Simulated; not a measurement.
```xyz
9
Lattice="6.320 0.000 0.000 0.000 3.160 0.000 0.000 0.000 23.320" Properties=species:S:1:pos:R:3 subject="Simulated STM of W(100)-(2x1) missing row" method="plane-wave DFT, PBE, built-in PAW; Tersoff-Hamann images (and 3 further levels or steps)" program="unnamed code" settings_of_one_run="cutoff 420 eV, 10×20×1 k-mesh, Fermi-Dirac occupations, smearing width 0.05 eV, surface W(100)-(2x1) missing row, biases (-0.2, -0.7, -1.5, 0.2, 0.7, 1.5) V, heights (2.5, 4) Å" cost="6 runs, 18 min in all on 4 threads of Arm Neoverse N1, shared host (the runs of this entry)" notes="The program’s warnings: xc potential rough in thin density. The in-plane cell was held at the value typed in, not relaxed. Spin-orbit coupling is left out, which matters for the bands of elements this heavy." work_function="3.76 eV" filled_states_sample_bias_minus_0p2_v_setpoint_the_mean_density_at_4_a="corrugation 0.75 Å, highest 1.6 Å off the nearest upper atom (W)" filled_states_sample_bias_minus_0p7_v_setpoint_the_mean_density_at_4_a="corrugation 0.72 Å, highest 1.6 Å off the nearest upper atom (W)" filled_states_sample_bias_minus_1p5_v_setpoint_the_mean_density_at_4_a="corrugation 0.84 Å, highest 1.6 Å off the nearest upper atom (W)" empty_states_sample_bias_plus_0p2_v_setpoint_the_mean_density_at_2p5_a="corrugation 1.2 Å, highest 1.6 Å off the nearest upper atom (W)" empty_states_sample_bias_plus_0p2_v_setpoint_the_mean_density_at_4_a="corrugation 0.61 Å, highest 1.6 Å off the nearest upper atom (W)" empty_states_sample_bias_plus_0p7_v_setpoint_the_mean_density_at_4_a="corrugation 1.1 Å, highest over W" empty_states_sample_bias_plus_1p5_v_setpoint_the_mean_density_at_4_a="corrugation 1.3 Å, highest over W"
W     0.000    0.000    8.500
W     3.160    0.000    8.500
W     1.580    1.580   10.080
W     4.740    1.580   10.080
W     0.000    0.000   11.689
W     3.160    0.000   11.713
W     1.561    1.580   13.269
W     4.759    1.580   13.269
W     0.000    0.000   14.638
```

[Logs are printed without paths, hosts, clocks, repeated set-up lines and the standing remarks that a program may print on its own settings, such as how far it seeks lower states.]

[Hosts, paths, dates, database ids (printed as entryN), source tags and the programs' standing remarks are cut or masked in the printed files.]
